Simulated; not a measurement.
# Is LaAlAg in the AlB2 type a stable metal?

Question: is the lattice of LaAlAg in the AlB2 type stable, and if so, what are its coupling constant and resistivity?

Main program and level: unnamed code; DFT PBEsol, scalar-relativistic, plane waves, PAW; PAW set soft_1.

The structure was built from a prototype and need not be the compound's stable phase.

## (1) Set-up

The structure is hexagonal, space group P-6m2 (No. 187). The conventional cell has a = 4.268 Å, b = 4.268 Å, c = 4.481 Å, α = 90.00°, β = 90.00°, γ = 120.00°. La has 6 Al at 3.33 Å and 6 Ag at 3.33 Å nearest. Nearest to Al lie 3 Ag at 2.46 Å and 6 La at 3.33 Å. Ag has 3 Al at 2.46 Å and 6 La at 3.33 Å nearest. Farther neighbours are not listed.

## (2) Relaxation

The structure is brought to rest under this functional.

input.yaml reads:

```yaml
crystal:
  lattice:
    - [4.26771, 0.0, 0.0]
    - [-2.13386, 3.69595, 0.0]
    - [0.0, 0.0, 4.4811]
  atoms:
    - { symbol: La, position: [0.0, 0.0, 0.0] }
    - { symbol: Al, position: [0.33333333, 0.66666667, 0.5] }
    - { symbol: Ag, position: [0.66666667, 0.33333333, 0.5] }
kpoints:
  mp_grid: { grid: [9, 9, 8] }
hamiltonian:
  xc: pbesol
  pseudopotentials: { kind: paw, paw: { folder: soft_1 }, xc_functional: pbe }
scf:
  occupations: { method: gaussian, width: 0.1 }
output:
  forces: true
  stress: true
  eigenvalues: true
relax:
  adjacent_minimum: "off"
  f_tol: 0.005
  max_steps: 80
  cell: { stress_tol: 0.05 }
```

Started as:

```console
$ dft run input.yaml --threads 4 --pin off --max-ram 12288MiB --backend cpu --events-out ev --progress --plain --runs-dir out
```

Numbers of over 12 decimals in the logs are rounded to 6 here.

Log:

```text
Engine: dft, aarch64-unknown-linux-gnu
Pseudopotentials: kind: paw
Pseudopotential: La, paw, valence charge 11, recommended cutoff 420 eV (normal), soft_1/La.paw
Pseudopotential: Al, paw, valence charge 3, recommended cutoff 420 eV (normal), soft_1/Al.paw
Pseudopotential: Ag, paw, valence charge 19, recommended cutoff 420 eV (normal), soft_1/Ag.paw
Functional definition: PBEsol
  exchange = pbesol_x
  correlation = pbesol_c
Crystal: 3 atoms, lattice volume = 70.681 Å³
Basis set: ecut = 420 eV, 1413 PW (Γ), exchange–correlation on 60×60×60 points (8 copies of the dense FFT grid, shifted against one another)
Bands: 21, of which v1, the nominal top of the filled ones, is band 17 counted from 1 (16 counted from 0)
Symmetry: 12 space group operations
Space group: P-6m2 (ITA 187), of the structure as read, at distance tolerance 4.1e-5 Å
k-points: 60 of 648 (time reversal used)
Non-local potential: La, projectors of the file, l = 0: 3, l = 1: 2, l = 2: 2, l = 3: 3
Non-local potential: Al, projectors of the file, l = 0: 2, l = 1: 2, l = 2: 1
Non-local potential: Ag, projectors of the file, l = 0: 3, l = 1: 2, l = 2: 2, l = 3: 1
PAW form: soft (Blöchl's): semilocal exchange-correlation on the pseudo side does not see the compensation charge
PAW frozen core: La, regenerated for the run's functional, and the local potential with it (the file was generated under x = pbe(κ = 0.804, μ = 0.219515), c = pbe(β = 0.066725))
PAW frozen core: Al, regenerated for the run's functional, and the local potential with it (the file was generated under x = pbe(κ = 0.804, μ = 0.219515), c = pbe(β = 0.066725))
PAW frozen core: Ag, regenerated for the run's functional, and the local potential with it (the file was generated under x = pbe(κ = 0.804, μ = 0.219515), c = pbe(β = 0.066725))
PAW one-centre angular grid: La, 590 points (default); XC on 64 Gauss nodes
PAW one-centre angular grid: Al, 110 points (default); XC on 64 Gauss nodes
PAW one-centre angular grid: Ag, 590 points (default); XC on 64 Gauss nodes
Initial density: superposition of atomic densities (chi_scale 0.1, normalization cell, long waves kept (reshape's long-wave potential 0.00 eV rms))
Initial wavefunctions: pseudopotential atomic-orbital guess
Functional: x = pbesol(κ = 0.804, μ = 0.123457), c = pbesol(β = 0.046)
SCF iter   1: F=—  HF=-14214.931449 eV  |F-HF|=—  |Δ(HF+E_count)|=         —  Δρ=2.07e-1  dr2=4.83e1  ethr=3.10e-3  ⟨swp⟩=4.6  Hψ=5029  notcnv=0
preconditioner: auto → Kerker (q_TF=auto, 2.403 Å⁻¹)  [metal: Δε(μ)=0.005 eV  Ē_g=6.898 eV  σ=0.100 eV  W_gap=0.03  n_scr=20 (ndim 8)  ℏωp=21.2 eV  f_vac=0.000  D(μ)=5.35/eV (n_scr^D=70)]
SCF iter   2: F=—  HF=-14210.237848 eV  |F-HF|=—  |Δ(HF+E_count)|=    4.69e0  Δρ=6.32e-2  dr2=5.84e0  ethr=3.10e-3  ⟨swp⟩=3.0  Hψ=3289  notcnv=0  defer=4
SCF iter   3: F=—  HF=-14209.362645 eV  |F-HF|=—  |Δ(HF+E_count)|=   8.75e-1  Δρ=2.60e-2  dr2=1.16e0  ethr=3.10e-3  ⟨swp⟩=2.9  Hψ=2653  notcnv=0  defer=10
SCF iter   4: F=—  HF=-14209.079536 eV  |F-HF|=—  |Δ(HF+E_count)|=   2.83e-1  Δρ=3.58e-3  dr2=1.26e-2  ethr=3.10e-3  ⟨swp⟩=3.4  Hψ=2628  notcnv=0  defer=10
SCF iter   5: F=—  HF=-14209.075417 eV  |F-HF|=—  |Δ(HF+E_count)|=   4.12e-3  Δρ=8.98e-4  dr2=6.49e-4  ethr=3.81e-5  ⟨swp⟩=3.0  Hψ=2809  notcnv=0  defer=10
SCF iter   6: F=—  HF=-14209.075324 eV  |F-HF|=—  |Δ(HF+E_count)|=   9.27e-5  Δρ=2.89e-4  dr2=5.94e-5  ethr=1.97e-6  ⟨swp⟩=2.1  Hψ=2161  notcnv=0  defer=10
SCF iter   7: F=—  HF=-14209.075298 eV  |F-HF|=—  |Δ(HF+E_count)|=   2.63e-5  Δρ=9.07e-5  dr2=1.30e-5  ethr=1.80e-7  ⟨swp⟩=2.4  Hψ=1964  notcnv=0  defer=10
SCF iter   8: F=—  HF=-14209.075295 eV  |F-HF|=—  |Δ(HF+E_count)|=   2.86e-6  Δρ=3.40e-5  dr2=1.30e-6  ethr=3.95e-8  ⟨swp⟩=2.0  Hψ=1683  notcnv=0  defer=10
SCF iter   9: F=—  HF=-14209.075295 eV  |F-HF|=—  |Δ(HF+E_count)|=   2.74e-7  Δρ=8.91e-6  dr2=1.16e-7  ethr=3.95e-9  ⟨swp⟩=2.1  Hψ=1974  notcnv=0  defer=10
SCF iter  10: F=-14209.075295 eV  HF=-14209.075295 eV  |F-HF|=2.15e-10  |Δ(HF+E_count)|=   2.78e-8  Δρ=7.96e-7  dr2=6.81e-10  ethr=3.03e-10  ⟨swp⟩=7.1  Hψ=6302  notcnv=0
SCF 1 converged in 10 iterations: F = -14209.075295 eV  dr2 = 6.81e-10
  greatest PAW one-centre occupation: 1.002 electrons in one spin orbital (limit 2), on the Ag atom at site 2 (counted from 0), in its partial waves of l = 0
relax step   1: F+E_penalty+E_count = -14209.07529451 eV  Δ(F+E_penalty+E_count) = +0.000e0 eV  max|allowed force component| = 6.168e-17 eV/Å  Δτ_max = 0.0000 Å  P = +4.757 GPa  Ω = 70.681 Å³  (10 SCF iters, dr2 threshold 1.00e-7 eV, accepted)
Crystal: 3 atoms, lattice volume = 75.086 Å³
Basis set: ecut = 420 eV, 1509 PW (Γ), exchange–correlation on 60×60×60 points (8 copies of the dense FFT grid, shifted against one another)
Initial density: handed on by an earlier stage of this run
Initial wavefunctions: those handed on with the density
iter 1 solved again at ethr=3.92e-4 eV; its pass at ethr=3.10e-3 eV (dr2=1.29e-1 eV) is discarded
SCF iter   1: F=—  HF=-14209.207464 eV  |F-HF|=—  |Δ(HF+E_count)|=         —  Δρ=9.77e-3  dr2=1.32e-1  ethr=3.92e-4  ⟨swp⟩=1.0  Hψ=9181  notcnv=0
preconditioner: auto → Kerker (q_TF=auto, 2.379 Å⁻¹)  [metal: Δε(μ)=0.016 eV  Ē_g=8.731 eV  σ=0.100 eV  W_gap=0.09  n_scr=20 (ndim 8)  ℏωp=20.6 eV  f_vac=0.000  D(μ)=3.69/eV (n_scr^D=28)]
SCF iter   2: F=—  HF=-14209.178137 eV  |F-HF|=—  |Δ(HF+E_count)|=   2.93e-2  Δρ=3.55e-3  dr2=1.29e-2  ethr=3.92e-4  ⟨swp⟩=2.2  Hψ=1956  notcnv=0
SCF iter   3: F=—  HF=-14209.175054 eV  |F-HF|=—  |Δ(HF+E_count)|=   3.08e-3  Δρ=1.75e-3  dr2=3.63e-3  ethr=3.90e-5  ⟨swp⟩=1.4  Hψ=2091  notcnv=0
SCF iter   4: F=—  HF=-14209.174134 eV  |F-HF|=—  |Δ(HF+E_count)|=   9.20e-4  Δρ=3.27e-4  dr2=7.29e-5  ethr=1.10e-5  ⟨swp⟩=2.0  Hψ=1764  notcnv=0
SCF iter   5: F=—  HF=-14209.174097 eV  |F-HF|=—  |Δ(HF+E_count)|=   3.64e-5  Δρ=7.48e-5  dr2=5.45e-6  ethr=2.21e-7  ⟨swp⟩=2.2  Hψ=2198  notcnv=0
SCF iter   6: F=-14209.174097 eV  HF=-14209.174097 eV  |F-HF|=4.44e-8  |Δ(HF+E_count)|=   5.33e-7  Δρ=1.28e-5  dr2=1.69e-7  ethr=9.09e-10  ⟨swp⟩=6.8  Hψ=7631  notcnv=0
SCF 2 converged in 6 iterations: F = -14209.174097 eV  dr2 = 1.69e-7
relax step   2: F+E_penalty+E_count = -14209.17409672 eV  Δ(F+E_penalty+E_count) = -9.880e-2 eV  max|allowed force component| = 5.551e-17 eV/Å  Δτ_max = 0.0000 Å  P = -0.146 GPa  Ω = 75.086 Å³  energy of the carried Pulay correction = -8.490e-4 eV  (6 SCF iters, dr2 threshold 3.00e-7 eV, accepted)
Crystal: 3 atoms, lattice volume = 75.356 Å³
Basis set: ecut = 420 eV, 1485 PW (Γ), exchange–correlation on 60×60×60 points (8 copies of the dense FFT grid, shifted against one another)
iter 1 solved again at ethr=3.51e-5 eV; its pass at ethr=3.10e-3 eV (dr2=1.16e-2 eV) is discarded
SCF iter   1: F=—  HF=-14209.247034 eV  |F-HF|=—  |Δ(HF+E_count)|=         —  Δρ=3.36e-3  dr2=1.15e-2  ethr=3.51e-5  ⟨swp⟩=2.0  Hψ=10888  notcnv=0
preconditioner: auto → Kerker (q_TF=auto, 2.378 Å⁻¹)  [metal: Δε(μ)=0.033 eV  Ē_g=8.550 eV  σ=0.100 eV  W_gap=0.18  n_scr=20 (ndim 8)  ℏωp=20.5 eV  f_vac=0.000  D(μ)=3.30/eV (n_scr^D=26)]
SCF iter   2: F=—  HF=-14209.244866 eV  |F-HF|=—  |Δ(HF+E_count)|=   2.17e-3  Δρ=1.82e-3  dr2=3.30e-3  ethr=3.48e-5  ⟨swp⟩=2.5  Hψ=1781  notcnv=0
SCF iter   3: F=—  HF=-14209.244169 eV  |F-HF|=—  |Δ(HF+E_count)|=   6.97e-4  Δρ=6.94e-4  dr2=5.04e-4  ethr=9.99e-6  ⟨swp⟩=2.6  Hψ=2035  notcnv=0
SCF iter   4: F=—  HF=-14209.244061 eV  |F-HF|=—  |Δ(HF+E_count)|=   1.08e-4  Δρ=1.43e-4  dr2=1.84e-5  ethr=1.53e-6  ⟨swp⟩=2.0  Hψ=1780  notcnv=0
SCF iter   5: F=—  HF=-14209.244063 eV  |F-HF|=—  |Δ(HF+E_count)|=   1.68e-6  Δρ=3.43e-5  dr2=1.01e-6  ethr=5.56e-8  ⟨swp⟩=2.0  Hψ=2158  notcnv=0
SCF iter   6: F=-14209.244063 eV  HF=-14209.244063 eV  |F-HF|=4.13e-9  |Δ(HF+E_count)|=   7.77e-8  Δρ=5.87e-6  dr2=3.41e-8  ethr=9.09e-10  ⟨swp⟩=8.3  Hψ=7497  notcnv=0
SCF 3 converged in 6 iterations: F = -14209.244063 eV  dr2 = 3.41e-8
relax step   3: F+E_penalty+E_count = -14209.24406305 eV  Δ(F+E_penalty+E_count) = -6.997e-2 eV  max|allowed force component| = 5.551e-17 eV/Å  Δτ_max = 0.0000 Å  P = -1.085 GPa  Ω = 75.356 Å³  energy of the carried Pulay correction = -9.818e-4 eV  (6 SCF iters, dr2 threshold 3.00e-7 eV, accepted)
[... from here on, the SCF cycles and remarks between the steps are left out ...]
relax step   4: F+E_penalty+E_count = -14209.32284523 eV  Δ(F+E_penalty+E_count) = -7.878e-2 eV  max|allowed force component| = 3.547e-17 eV/Å  Δτ_max = 0.0000 Å  P = -0.713 GPa  Ω = 73.850 Å³  energy of the carried Pulay correction = -8.051e-4 eV  (6 SCF iters, dr2 threshold 3.00e-7 eV, accepted)
relax step   5: F+E_penalty+E_count = -14209.38007687 eV  Δ(F+E_penalty+E_count) = -5.723e-2 eV  max|allowed force component| = 9.252e-17 eV/Å  Δτ_max = 0.0000 Å  P = -0.081 GPa  Ω = 71.957 Å³  energy of the carried Pulay correction = -5.481e-4 eV  (6 SCF iters, dr2 threshold 3.00e-7 eV, accepted)
relax step   6: F+E_penalty+E_count = -14209.40130840 eV  Δ(F+E_penalty+E_count) = -2.123e-2 eV  max|allowed force component| = 6.168e-17 eV/Å  Δτ_max = 0.0000 Å  P = -0.333 GPa  Ω = 70.594 Å³  energy of the carried Pulay correction = -3.853e-4 eV  (7 SCF iters, dr2 threshold 3.00e-7 eV, accepted)
relax step   7: F+E_penalty+E_count = -14209.40168325 eV  Δ(F+E_penalty+E_count) = -3.748e-4 eV  max|allowed force component| = 6.168e-17 eV/Å  Δτ_max = 0.0000 Å  P = +0.282 GPa  Ω = 69.775 Å³  energy of the carried Pulay correction = -2.379e-4 eV  (6 SCF iters, dr2 threshold 2.80e-7 eV, accepted)
relax step   8: F+E_penalty+E_count = -14209.40188879 eV  Δ(F+E_penalty+E_count) = -2.055e-4 eV  max|allowed force component| = 1.033e-16 eV/Å  Δτ_max = 0.0000 Å  P = -0.005 GPa  Ω = 70.113 Å³  energy of the carried Pulay correction = -3.007e-4 eV  (5 SCF iters, dr2 threshold 2.35e-7 eV, accepted)
relax step   9: F+E_penalty+E_count = -14209.40670818 eV  Δ(F+E_penalty+E_count) = -4.819e-3 eV  max|allowed force component| = 9.098e-17 eV/Å  Δτ_max = 0.0000 Å  P = +0.098 GPa  Ω = 70.113 Å³  stress off target by 1.54e-1 GPa  SCF on the basis re-selected at this cell (its energy is not comparable with the rows above)  (6 SCF iters)
relax step  10: F+E_penalty+E_count = -14209.40684231 eV  Δ(F+E_penalty+E_count) = -1.341e-4 eV  max|allowed force component| = 5.551e-17 eV/Å  Δτ_max = 0.0000 Å  P = +0.010 GPa  Ω = 70.099 Å³  energy of the carried Pulay correction = -4.290e-6 eV  (5 SCF iters, dr2 threshold 5.93e-8 eV, accepted)
iter 1 solved again at ethr=8.79e-8 eV; its pass at ethr=3.10e-3 eV (dr2=2.90e-5 eV) is discarded
SCF iter   1: F=—  HF=-14209.406853 eV  |F-HF|=—  |Δ(HF+E_count)|=         —  Δρ=4.40e-6  dr2=8.31e-9  ethr=8.79e-8  ⟨swp⟩=3.3  Hψ=9174  notcnv=0
eigensolver tolerance schedule: the retry pair's looser diagonalisation over-reported the residual by 3489.68 of it (diagonalisation noise at 0.11 of the residual, at the tolerance the schedule requests for it); recorded, not acted on — ethr = c·dr2/N_el stays at c = 1.0e-1
preconditioner: auto → Kerker (q_TF=auto, 2.406 Å⁻¹)  [metal: Δε(μ)=0.066 eV  Ē_g=8.694 eV  σ=0.100 eV  W_gap=0.34  n_scr=20 (ndim 8)  ℏωp=21.3 eV  f_vac=0.000  D(μ)=3.31/eV (n_scr^D=26)]
SCF iter   2: F=—  HF=-14209.406852 eV  |F-HF|=—  |Δ(HF+E_count)|=   1.02e-6  Δρ=2.64e-6  dr2=4.58e-9  ethr=2.52e-11  ⟨swp⟩=3.0  Hψ=2884  notcnv=0
SCF iter   3: F=—  HF=-14209.406852 eV  |F-HF|=—  |Δ(HF+E_count)|=  7.09e-10  Δρ=4.84e-7  dr2=1.72e-10  ethr=1.39e-11  ⟨swp⟩=2.1  Hψ=1562  notcnv=0
SCF iter   4: F=-14209.406852 eV  HF=-14209.406852 eV  |F-HF|=0.00e0  |Δ(HF+E_count)|=  7.28e-12  Δρ=2.25e-7  dr2=2.06e-11  ethr=1.00e-12  ⟨swp⟩=6.7  Hψ=6809  notcnv=0
SCF 11 converged in 4 iterations: F = -14209.406852 eV  dr2 = 2.06e-11
relax step  11: F+E_penalty+E_count = -14209.40685181 eV  Δ(F+E_penalty+E_count) = -9.499e-6 eV  max|allowed force component| = 5.705e-17 eV/Å  Δτ_max = 0.0000 Å  P = +0.010 GPa  Ω = 70.099 Å³  stress off target by 1.96e-2 GPa  SCF on the basis re-selected at this cell (its energy is not comparable with the rows above)  (4 SCF iters)
basis re-selected at this cell: Δ(F+E_penalty+E_count) = -9.499e-6 eV, ΔP = -0.000 GPa vs the last step (what re-selecting the basis moved, of the pressure what is left beyond the Pulay correction that the steps carried, after the strain that the cell walked since its last selection, with what the two solves' SCF thresholds leave and, on support functions, any second-order correction that the steps lacked; it is no m [...]
SCF converged after 4 iterations
Free energy (F): -14209.406852 eV
Harris-Foulkes:  -14209.406852 eV  (|F-HF|=0.00e0)
Internal energy: -14209.390325 eV  (E = F + TS)
E sigma→0 (E₀):  -14209.398588 eV
Entropy (-TS):   -0.016527 eV (-5.509 meV/atom)
Fermi energy:    11.587766 eV
--- Per-component energies (eV) ---
  E_band       = -367.548890
  E_kinetic    = 674.957092
  E_local      = -3553.125927  (includes V_loc(G=0)·N_el)
  E_nonlocal   = 132.707032
  E_hartree    = 1664.658627
  E_xc         = -337.518543
  E_vxc        = -375.185982  (∫ρ·V_xc dr)
  E_paw        = -9672.242790  (= ΣΔE_a)
  E_vpaw       = -576.218615  (= ΣTr[D̂ρ^β])
  E_aug_tail   = 0.000361  (compensation charges beyond the density's cutoff)
  E_ewald      = -3119.337092
  E_core_change = 0.510915  (= ΣΔE_core)
  E_smearing   = -0.016527  (= −TS)
  E_closure    = -0.000000  (closes the sum)
  Σ components = -14209.406852   (vs F -14209.406852, Δ=0.00e0)
--- Forces (eV/Å), atoms counted from 1 ---
  atom   1  La     0.00000000     0.00000000    -0.00000000
  atom   2  Al    -0.00000000    -0.00000000     0.00000000
  atom   3  Ag     0.00000000     0.00000000    -0.00000000
  max |Σ_I F_I| component: 3.24e-17 eV/Å
--- Stress (GPa, compression-positive) ---
        0.019559       0.000000       0.000000
        0.000000       0.019559       0.000000
        0.000000       0.000000      -0.008393
  P = ⅓ Tr σ = 0.0102 GPa (0.102 kbar)
--- Band table (eV; the first three rows and the last of 60) ---
  k-point 0: bands = [... 13 lower, 6.8614, 10.7290, 10.7290, 11.2806, 12.7720, 13.4683, 13.4683, 13.5670]
  k-point 1: bands = [... 13 lower, 6.8297, 10.9153, 10.9153, 11.5287, 12.8401, 13.2854, 13.3447, 13.3447]
  k-point 2: bands = [... 13 lower, 6.8017, 11.2496, 11.4314, 11.4314, 12.8758, 12.8851, 12.8851, 13.2329]
  k-point 59: bands = [... 13 lower, 7.7437, 8.7028, 10.5601, 11.7135, 12.0329, 13.3961, 13.6040, 13.6330]
--- Relaxed structure (9 steps of the walk, 9 accepted, 2 SCFs on fresh bases) ---
  F+E_penalty+E_count = -14209.40685181 eV   max|allowed force component| = 5.705e-17 eV/Å   (the final SCF, on the basis selected at the relaxed cell)
  cell:  # Å, volume = 70.0991 Å³
    - [4.726278, 3.196932438909797e-6, -6.625720063074816e-18]
    - [-2.363142, 4.093075, 3.3128639128436745e-18]
    - [-6.957008606490866e-18, 0, 3.623627]
  atoms:
    - { symbol: La, position: [0, 0, 0] }
    - { symbol: Al, position: [0.333333, 0.666667, 0.5] }
    - { symbol: Ag, position: [0.666667, 0.333333, 0.5] }
```

The job ended after 35 s (4 threads of Arm Neoverse V1, shared host; peak memory 0.5 GiB; 2.2 min of CPU time).

Relaxation path:

```
step  energy less that of the first step (eV)  largest force component (eV/Å)  pressure (GPa)  volume (Å³)
   1                                   0.0000                          0.0000            4.76        70.68
   2                                  -0.0988                          0.0000           -0.15        75.09
   3                                  -0.1688                          0.0000           -1.09        75.36
   4                                  -0.2476                          0.0000           -0.71        73.85
   5                                  -0.3048                          0.0000           -0.08        71.96
   6                                  -0.3260                          0.0000           -0.33        70.59
   7                                  -0.3264                          0.0000            0.28        69.77
   8                                  -0.3266                          0.0000           -0.01        70.11
  9*                                  -0.3314                          0.0000            0.10        70.11
  10                                  -0.3315                          0.0000            0.01        70.10
 11*                                  -0.3316                          0.0000            0.01        70.10
```

Relaxation steps marked * repeat the geometry before them on a plane-wave basis chosen anew for their cell, so energy and pressure can jump there.

Forces are held to the 12 operations that the run works with; a distortion that breaks them can't arise in this run.

```
     cell as run  before  after   change
           a (Å)   4.268  4.726  +10.7 %
           b (Å)   4.268  4.726  +10.7 %
           c (Å)   4.481  3.624  -19.1 %
volume (Å³/atom)   23.56  23.37   -0.8 %
```

Final coordinates:

```cif
data_structure
_symmetry_space_group_name_H-M 'P 1'
_symmetry_Int_Tables_number 1
_cell_length_a 4.7263
_cell_length_b 4.7263
_cell_length_c 3.6236
_cell_angle_alpha 90.000
_cell_angle_beta 90.000
_cell_angle_gamma 120.000
_cell_volume 70.10
loop_
_atom_site_label
_atom_site_type_symbol
_atom_site_fract_x
_atom_site_fract_y
_atom_site_fract_z
_atom_site_occupancy
La1 La 0.00000 0.00000 0.00000 1
Al2 Al 0.33333 0.66667 0.50000 1
Ag3 Ag 0.66667 0.33333 0.50000 1
```

Numbers from this step:

```
pressure          : 0.01024 GPa
volume per atom   : 23.37 Å³/atom
metallic on mesh  : yes
gap on the k-mesh : 0 eV
```

The largest force is now zero by symmetry and the largest stress component 0.020 GPa.

(Continued in part 2 of 3.)

[Logs are printed without paths, hosts, clocks, repeated set-up lines and the standing remarks that a program may print on its own settings, such as how far it seeks lower states.]

[Hosts, paths, dates, database ids (printed as entryN), source tags and the programs' standing remarks are cut or masked in the printed files.]
